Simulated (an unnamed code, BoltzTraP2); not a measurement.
**Carriers in TiGe (invented, zincblende type)**

How do electrons and holes move in TiGe (invented, zincblende type)? Find the band edges, their curvature and the transport coefficients against doping.

Program: the unnamed code. Level of theory: DFT LDA, scalar-relativistic, plane waves, PAW. Results are calculated unless marked as measured.

## 1. The starting structure

The structure is cubic, space group F-43m (No. 216). The conventional cell has a = 6.536 Å, b = 6.536 Å, c = 6.536 Å, α = 90.00°, β = 90.00°, γ = 90.00°. Ti has 4 Ge at 2.83 Å nearest. Ge has 4 Ti at 2.83 Å nearest. Farther neighbours are not listed.

As a file:

```cif
data_structure
_symmetry_space_group_name_H-M 'F-43m'
_symmetry_Int_Tables_number 216
_cell_length_a 6.5356
_cell_length_b 6.5356
_cell_length_c 6.5356
_cell_angle_alpha 90.000
_cell_angle_beta 90.000
_cell_angle_gamma 90.000
_cell_volume 279.16
loop_
_atom_site_label
_atom_site_type_symbol
_atom_site_symmetry_multiplicity
_atom_site_Wyckoff_symbol
_atom_site_fract_x
_atom_site_fract_y
_atom_site_fract_z
_atom_site_occupancy
Ti1 Ti 4 a 0.00000 0.00000 0.00000 1
Ge1 Ge 4 c 0.25000 0.25000 0.25000 1
```

## 2. A first look on a coarse mesh

A cheap first run: it tells metal from semiconductor and sets the mesh and the occupations of what follows.

Input file input.yaml:

```yaml
crystal:
  lattice:
    - [0.0, 3.2678, 3.2678]
    - [3.2678, 0.0, 3.2678]
    - [3.2678, 3.2678, 0.0]
  atoms:
    - { symbol: Ti, position: [0.0, 0.0, 0.0] }
    - { symbol: Ge, position: [0.75, 0.75, 0.75] }
kpoints:
  mp_grid: { grid: [6, 6, 6] }
hamiltonian:
  xc: lda
scf:
  occupations: { method: gaussian, width: 0.1 }
output:
  forces: true
  stress: true
  eigenvalues: true
```

The run is started by

```
$ dft run input.yaml --threads 2 --pin off --max-ram 5120MiB --backend cpu --events-out ev --progress --plain --runs-dir out
```

Numbers of over 12 decimals in the logs are rounded to 6 here.

The log of the run:

```text
Engine: dft, aarch64-unknown-linux-gnu
Pseudopotentials: kind: paw
Pseudopotential: Ti, paw, valence charge 12, recommended cutoff 420 eV (normal), Ti.paw
Pseudopotential: Ge, paw, valence charge 14, recommended cutoff 420 eV (normal), Ge.paw
Functional definition: SPW92
  exchange = slater_x
  correlation = pw_c
Crystal: 2 atoms, lattice volume = 69.791 Å³
Basis set: ecut = 420 eV, 1363 PW (Γ)
Bands: 17, of which v1, the nominal top of the filled ones, is band 13 counted from 1 (12 counted from 0)
Symmetry: 24 space group operations
Space group: F-43m (ITA 216), of the structure as read, at distance tolerance 4.1e-5 Å
k-points: 16 of 216 (time reversal used)
Non-local potential: Ti, projectors of the file, l = 0: 3, l = 1: 2, l = 2: 3, l = 3: 1
Non-local potential: Ge, projectors of the file, l = 0: 2, l = 1: 2, l = 2: 3, l = 3: 1
PAW form: soft (Blöchl's): semilocal exchange-correlation on the pseudo side does not see the compensation charge
PAW frozen core: Ti, regenerated for the run's functional, and the local potential with it (the file was generated under x = pbe(κ = 0.804, μ = 0.219515), c = pbe(β = 0.066725))
PAW frozen core: Ge, regenerated for the run's functional, and the local potential with it (the file was generated under x = pbe(κ = 0.804, μ = 0.219515), c = pbe(β = 0.066725))
PAW one-centre angular grid: Ti, 590 points (default); XC on 64 Gauss nodes
PAW one-centre angular grid: Ge, 590 points (default); XC on 64 Gauss nodes
Initial density: superposition of atomic densities (neutral atoms: chi_scale 0, normalization atom), corrected by the library's trained network
Initial wavefunctions: pseudopotential atomic-orbital guess
Functional: x = slater, c = lda
SCF iter   1: F=—  HF=-6663.747922 eV  |F-HF|=—  |Δ(HF+E_count)|=         —  Δρ=4.86e-3  dr2=2.02e-2  ethr=1.77e-3  ⟨swp⟩=4.4  Hψ=1119  notcnv=0
preconditioner: auto → none  [insulator: Δε(μ)=0.458 eV  Ē_g=3.587 eV  σ=0.100 eV  W_gap=1.00  n_scr=14 (ndim 8)  ℏωp=12.6 eV  f_vac=0.050  D(μ)=0.01/eV (n_scr^D=0)  ε∞_Penn≈13.3]
SCF iter   2: F=—  HF=-6663.743126 eV  |F-HF|=—  |Δ(HF+E_count)|=   4.80e-3  Δρ=2.98e-3  dr2=1.14e-2  ethr=7.76e-5  ⟨swp⟩=1.9  Hψ=436  notcnv=0
SCF iter   3: F=—  HF=-6663.751787 eV  |F-HF|=—  |Δ(HF+E_count)|=   8.66e-3  Δρ=8.91e-3  dr2=8.95e-2  ethr=4.40e-5  ⟨swp⟩=2.0  Hψ=528  notcnv=0  recentre
SCF iter   4: F=—  HF=-6663.741806 eV  |F-HF|=—  |Δ(HF+E_count)|=   9.98e-3  Δρ=7.16e-4  dr2=2.11e-4  ethr=4.40e-5  ⟨swp⟩=2.1  Hψ=418  notcnv=0
SCF iter   5: F=—  HF=-6663.741831 eV  |F-HF|=—  |Δ(HF+E_count)|=   2.52e-5  Δρ=1.63e-4  dr2=1.86e-5  ethr=8.11e-7  ⟨swp⟩=2.5  Hψ=482  notcnv=0
SCF iter   6: F=—  HF=-6663.741824 eV  |F-HF|=—  |Δ(HF+E_count)|=   7.09e-6  Δρ=4.06e-5  dr2=1.56e-6  ethr=7.14e-8  ⟨swp⟩=2.0  Hψ=307  notcnv=0
SCF iter   7: F=-6663.741824 eV  HF=-6663.741824 eV  |F-HF|=3.87e-9  |Δ(HF+E_count)|=   7.94e-8  Δρ=4.73e-6  dr2=1.12e-8  ethr=3.85e-10  ⟨swp⟩=3.0  Hψ=902  notcnv=0
SCF 1 converged in 7 iterations: F = -6663.741824 eV  dr2 = 1.12e-8
  greatest PAW one-centre occupation: 0.999 electrons in one spin orbital (limit 2), on the Ti atom at site 0 (counted from 0), in its partial waves of l = 0
SCF converged after 7 iterations
Free energy (F): -6663.741824 eV
Harris-Foulkes:  -6663.741824 eV  (|F-HF|=3.87e-9)
Internal energy: -6663.741733 eV  (E = F + TS)
E sigma→0 (E₀):  -6663.741779 eV
Entropy (-TS):   -0.000091 eV (-0.046 meV/atom)
Fermi energy:    3.849341 eV
--- Per-component energies (eV) ---
  E_band       = -469.835234
  E_kinetic    = 373.739558
  E_local      = -4096.472525  (includes V_loc(G=0)·N_el)
  E_nonlocal   = 433.412000
  E_hartree    = 1742.177471
  E_xc         = -166.027882
  E_vxc        = -179.112234  (∫ρ·V_xc dr)
  E_paw        = -2938.688198  (= ΣΔE_a)
  E_vpaw       = -485.760491  (= ΣTr[D̂ρ^β])
  E_aug_tail   = 0.000368  (compensation charges beyond the density's cutoff)
  E_ewald      = -2014.116802
  E_core_change = 2.234277  (= ΣΔE_core)
  E_smearing   = -0.000091  (= −TS)
  E_closure    = 0.000000  (closes the sum)
  Σ components = -6663.741824   (vs F -6663.741824, Δ=0.00e0)
--- Forces (eV/Å), atoms counted from 1 ---
  atom   1  Ti    -0.00000000     0.00000000     0.00000000
  atom   2  Ge     0.00000000    -0.00000000    -0.00000000
  max |Σ_I F_I| component: 2.31e-16 eV/Å
--- Stress (GPa, compression-positive) ---
      -12.705207       0.000000      -0.000000
        0.000000     -12.705207       0.000000
       -0.000000       0.000000     -12.705207
  P = ⅓ Tr σ = -12.7052 GPa (-127.052 kbar)
--- Band table (eV; the first three rows and the last of 16) ---
  k-point 0: bands = [... 9 lower, -3.9586, 3.0710, 3.0710, 3.0710, 4.4190, 4.4190, 6.6262, 7.9139]
  k-point 1: bands = [... 9 lower, -3.8020, 2.7252, 3.1292, 3.1292, 4.4006, 4.4006, 6.2134, 7.5494]
  k-point 2: bands = [... 9 lower, -3.4461, 2.1130, 3.2207, 3.2207, 4.4438, 4.4438, 5.1147, 6.9393]
  k-point 15: bands = [... 9 lower, -2.9943, 2.1260, 3.0089, 3.6292, 4.0589, 4.4434, 4.6410, 5.0311]
```

Run time: 1.1 s. Hardware: 2 threads of Arm Neoverse V2, shared host; peak memory 0.31 GiB; 2 s of CPU time.

Reading the cycles: dr2 is the Hartree energy of the density residual (eV), the measure of convergence; HF is the Harris–Foulkes estimate of the energy, which meets the free energy F at convergence.

This step gave:

```
free energy                         : -6663.7418 eV
pressure                            : -12.71 GPa
energy per atom                     : -3331.8709 eV
volume per atom                     : 34.90 Å³
VBM k                               : 0, -0.5, -0.5
CBM k                               : 0.1667, -0.5, -0.3333
gap on the ground-state mesh        : 0.4173 eV
direct gap on the ground-state mesh : 0.4298 eV
```

The cell starts stretched (-12.7 GPa), and the mesh shows a gap of 0.42 eV.

## 3. Rough relaxation

The start is far from rest, so a rough relaxation on the coarse mesh comes first.

input.yaml, as its differences from that of step 2:

```diff
@@ -18 +18,6 @@
   eigenvalues: true
+relax:
+  adjacent_minimum: "off"
+  f_tol: 0.05
+  max_steps: 80
+  cell: { stress_tol: 0.5 }
```

The log of the run:

```text
[...]
Crystal: 2 atoms, lattice volume = 69.791 Å³
Basis set: ecut = 420 eV, 1363 PW (Γ)
Bands: 17, of which v1, the nominal top of the filled ones, is band 13 counted from 1 (12 counted from 0)
Symmetry: 24 space group operations
[...]
k-points: 16 of 216 (time reversal used)
[...]
SCF iter   1: F=—  HF=-6663.747922 eV  |F-HF|=—  |Δ(HF+E_count)|=         —  Δρ=4.86e-3  dr2=2.02e-2  ethr=1.77e-3  ⟨swp⟩=4.4  Hψ=1120  notcnv=0
[...]
SCF iter   7: F=-6663.741824 eV  HF=-6663.741824 eV  |F-HF|=3.79e-9  |Δ(HF+E_count)|=   7.93e-8  Δρ=4.73e-6  dr2=1.11e-8  ethr=3.85e-10  ⟨swp⟩=3.0  Hψ=900  notcnv=0
SCF 1 converged in 7 iterations: F = -6663.741824 eV  dr2 = 1.11e-8
[...]
relax step   1: F+E_penalty+E_count = -6663.74182429 eV  Δ(F+E_penalty+E_count) = +0.000e0 eV  max|allowed force component| = 1.874e-16 eV/Å  Δτ_max = 0.0000 Å  P = -12.705 GPa  Ω = 69.791 Å³  (7 SCF iters, dr2 threshold 1.00e-7 eV, accepted)
Crystal: 2 atoms, lattice volume = 60.073 Å³
Basis set: ecut = 420 eV, 1211 PW (Γ)
[...]
iter 1 solved again at ethr=7.61e-5 eV; its pass at ethr=3.10e-3 eV (dr2=1.98e-2 eV) is discarded
[...]
SCF iter   6: F=-6664.475932 eV  HF=-6664.475932 eV  |F-HF|=7.66e-10  |Δ(HF+E_count)|=   9.67e-9  Δρ=1.23e-6  dr2=7.73e-10  ethr=1.19e-10  ⟨swp⟩=2.0  Hψ=832  notcnv=0
SCF 2 converged in 6 iterations: F = -6664.475932 eV  dr2 = 7.73e-10
relax step   2: F+E_penalty+E_count = -6664.47593201 eV  Δ(F+E_penalty+E_count) = -7.341e-1 eV  max|allowed force component| = 1.850e-16 eV/Å  Δτ_max = 0.0000 Å  P = -11.045 GPa  Ω = 60.073 Å³  energy of the carried Pulay correction = +9.317e-4 eV  (6 SCF iters, dr2 threshold 2.00e-7 eV, accepted)
Crystal: 2 atoms, lattice volume = 51.302 Å³
Basis set: ecut = 420 eV, 965 PW (Γ)
[...]
SCF iter   6: F=-6664.967502 eV  HF=-6664.967502 eV  |F-HF|=4.42e-9  |Δ(HF+E_count)|=   1.24e-7  Δρ=2.54e-6  dr2=2.88e-9  ethr=6.14e-10  ⟨swp⟩=2.1  Hψ=933  notcnv=0
SCF 3 converged in 6 iterations: F = -6664.967502 eV  dr2 = 2.88e-9
relax step   3: F+E_penalty+E_count = -6664.96750168 eV  Δ(F+E_penalty+E_count) = -4.916e-1 eV  max|allowed force component| = 1.564e-16 eV/Å  Δτ_max = 0.0000 Å  P = -6.068 GPa  Ω = 51.302 Å³  energy of the carried Pulay correction = +1.902e-3 eV  (6 SCF iters, dr2 threshold 2.00e-7 eV, accepted)
[...]
relax step   4: F+E_penalty+E_count = -6665.04170597 eV  Δ(F+E_penalty+E_count) = -7.420e-2 eV  max|allowed force component| = 1.723e-16 eV/Å  Δτ_max = 0.0000 Å  P = +4.400 GPa  Ω = 43.591 Å³  energy of the carried Pulay correction = +2.878e-3 eV  (7 SCF iters, dr2 threshold 2.00e-7 eV, accepted)
[...]
relax step   5: F+E_penalty+E_count = -6665.07395345 eV  Δ(F+E_penalty+E_count) = -3.225e-2 eV  max|allowed force component| = 1.641e-16 eV/Å  Δτ_max = 0.0000 Å  P = -0.591 GPa  Ω = 46.531 Å³  energy of the carried Pulay correction = +2.491e-3 eV  (6 SCF iters, dr2 threshold 2.00e-7 eV, accepted)
[...]
relax step   6: F+E_penalty+E_count = -6665.07474213 eV  Δ(F+E_penalty+E_count) = -7.887e-4 eV  max|allowed force component| = 1.099e-16 eV/Å  Δτ_max = 0.0000 Å  P = -0.014 GPa  Ω = 46.142 Å³  energy of the carried Pulay correction = +2.541e-3 eV  (6 SCF iters, dr2 threshold 2.00e-7 eV, accepted)
[...]
SCF iter   6: F=-6665.073135 eV  HF=-6665.073135 eV  |F-HF|=0.00e0  |Δ(HF+E_count)|=  3.64e-12  Δρ=5.46e-8  dr2=8.78e-13  ethr=1.00e-12  ⟨swp⟩=2.0  Hψ=818  notcnv=0
SCF 7 converged in 6 iterations: F = -6665.073135 eV  dr2 = 8.78e-13
relax step   7: F+E_penalty+E_count = -6665.07313538 eV  Δ(F+E_penalty+E_count) = +1.607e-3 eV  max|allowed force component| = 1.457e-16 eV/Å  Δτ_max = 0.0000 Å  P = -0.030 GPa  Ω = 46.142 Å³  stress off target by 2.98e-2 GPa  SCF on the basis re-selected at this cell (its energy is not comparable with the rows above)  (6 SCF iters)
basis re-selected at this cell: Δ(F+E_penalty+E_count) = +1.607e-3 eV, ΔP = -0.016 GPa vs the last step (what re-selecting the basis moved, of the pressure what is left beyond the Pulay correction that the steps carried, after the strain that the cell walked since its last selection, with what the two solves' SCF thresholds leave and, on support functions, any second-order correction that the steps lacked; it is no measure of the basis error at this ecutwfc). The dense FFT grid was sized anew with the basis: this SCF ran on 27×27×27 points, the steps before it on 32×32×32, so part of this shift can come from that change (see relax.cell in the input reference). [rest of the remark cut]
SCF converged after 6 iterations
Free energy (F): -6665.073135 eV
[...]
Internal energy: -6665.070567 eV  (E = F + TS)
E sigma→0 (E₀):  -6665.071851 eV
Entropy (-TS):   -0.002568 eV (-1.284 meV/atom)
Fermi energy:    7.711051 eV
[...]
--- Stress (GPa, compression-positive) ---
       -0.029786       0.000000      -0.000000
        0.000000      -0.029786       0.000000
       -0.000000       0.000000      -0.029786
  P = ⅓ Tr σ = -0.0298 GPa (-0.298 kbar)
--- Band table (eV; the first three rows and the last of 16) ---
  k-point 0: bands = [... 9 lower, -1.2928, 6.5693, 6.5693, 6.5693, 8.6969, 8.6969, 12.8127, 14.2728]
  k-point 1: bands = [... 9 lower, -1.0067, 6.1331, 6.6735, 6.6735, 8.6462, 8.6462, 12.0197, 13.6659]
  k-point 2: bands = [... 9 lower, -0.3240, 5.3223, 6.8198, 6.8198, 8.7369, 8.7369, 10.0322, 12.6471]
  k-point 15: bands = [... 9 lower, 0.5974, 5.2588, 6.7315, 7.4777, 7.8318, 8.8239, 9.2263, 9.8009]
--- Relaxed structure (6 steps of the walk, 6 accepted, 1 SCFs on fresh bases) ---
  F+E_penalty+E_count = -6665.07313538 eV   max|allowed force component| = 1.457e-16 eV/Å   (the final SCF, on the basis selected at the relaxed cell)
  cell:  # Å, volume = 46.1419 Å³
    - [0, 2.846787, 2.846787]
    - [2.846787, 0, 2.846787]
    - [2.846787, 2.846787, 0]
  atoms:
    - { symbol: Ti, position: [0, 0, 0] }
    - { symbol: Ge, position: [0.750000, 0.750000, 0.750000] }
```

Run time: 7.5 s. Hardware: 2 threads; peak memory 0.33 GiB.

Relaxation path:

```tsv
step	energy less that of the first step (eV)	largest force component (eV/Å)	pressure (GPa)	volume (Å³)
1	0.0000	0.0000	-12.71	69.79
2	-0.7341	0.0000	-11.04	60.07
3	-1.2257	0.0000	-6.07	51.30
4	-1.2999	0.0000	4.40	43.59
5	-1.3321	0.0000	-0.59	46.53
6	-1.3329	0.0000	-0.01	46.14
7*	-1.3313	0.0000	-0.03	46.14
```

Relaxation steps marked * repeat the geometry before them on a plane-wave basis chosen anew for their cell, so energy and pressure can jump there.

The run keeps the 24 symmetry operations that it works with, so distortions that break them were not tested.

```tsv
cell as run	before	after	change
a (Å)	4.621	4.026	-12.9 %
b (Å)	4.621	4.026	-12.9 %
c (Å)	4.621	4.026	-12.9 %
volume (Å³/atom)	34.90	23.07	-33.9 %
```

The relaxed structure:

```cif
data_structure
_symmetry_space_group_name_H-M 'P 1'
_symmetry_Int_Tables_number 1
_cell_length_a 4.0260
_cell_length_b 4.0260
_cell_length_c 4.0260
_cell_angle_alpha 60.000
_cell_angle_beta 60.000
_cell_angle_gamma 60.000
_cell_volume 46.14
loop_
_atom_site_label
_atom_site_type_symbol
_atom_site_fract_x
_atom_site_fract_y
_atom_site_fract_z
_atom_site_occupancy
Ti1 Ti 0.00000 0.00000 0.00000 1
Ge2 Ge 0.75000 0.75000 0.75000 1
```

Numbers from this step:

```
free energy                         : -6665.0731 eV
energy at zero smearing             : -6665.0719 eV
smearing term TS                    : 0.002568 eV
pressure                            : -0.02979 GPa
energy per atom                     : -3332.5359 eV
volume per atom                     : 23.07 Å³
CBM k                               : 0, -0.5, -0.5
gap on the ground-state mesh        : 0.1032 eV
direct gap on the ground-state mesh : 0.1032 eV
```

The relaxation ends with a pressure of -0.03 GPa.

(Continued in part 2 of 3.)

[Launcher and loader lines and one remark on files are left out of these logs.]

[Logs are printed without paths, hosts, clocks, repeated set-up lines and the standing remarks that a program may print on its own settings, such as how far it seeks lower states.]

[Hosts, paths, dates, database ids (printed as entryN), source tags and the programs' standing remarks are cut or masked in the printed files.]
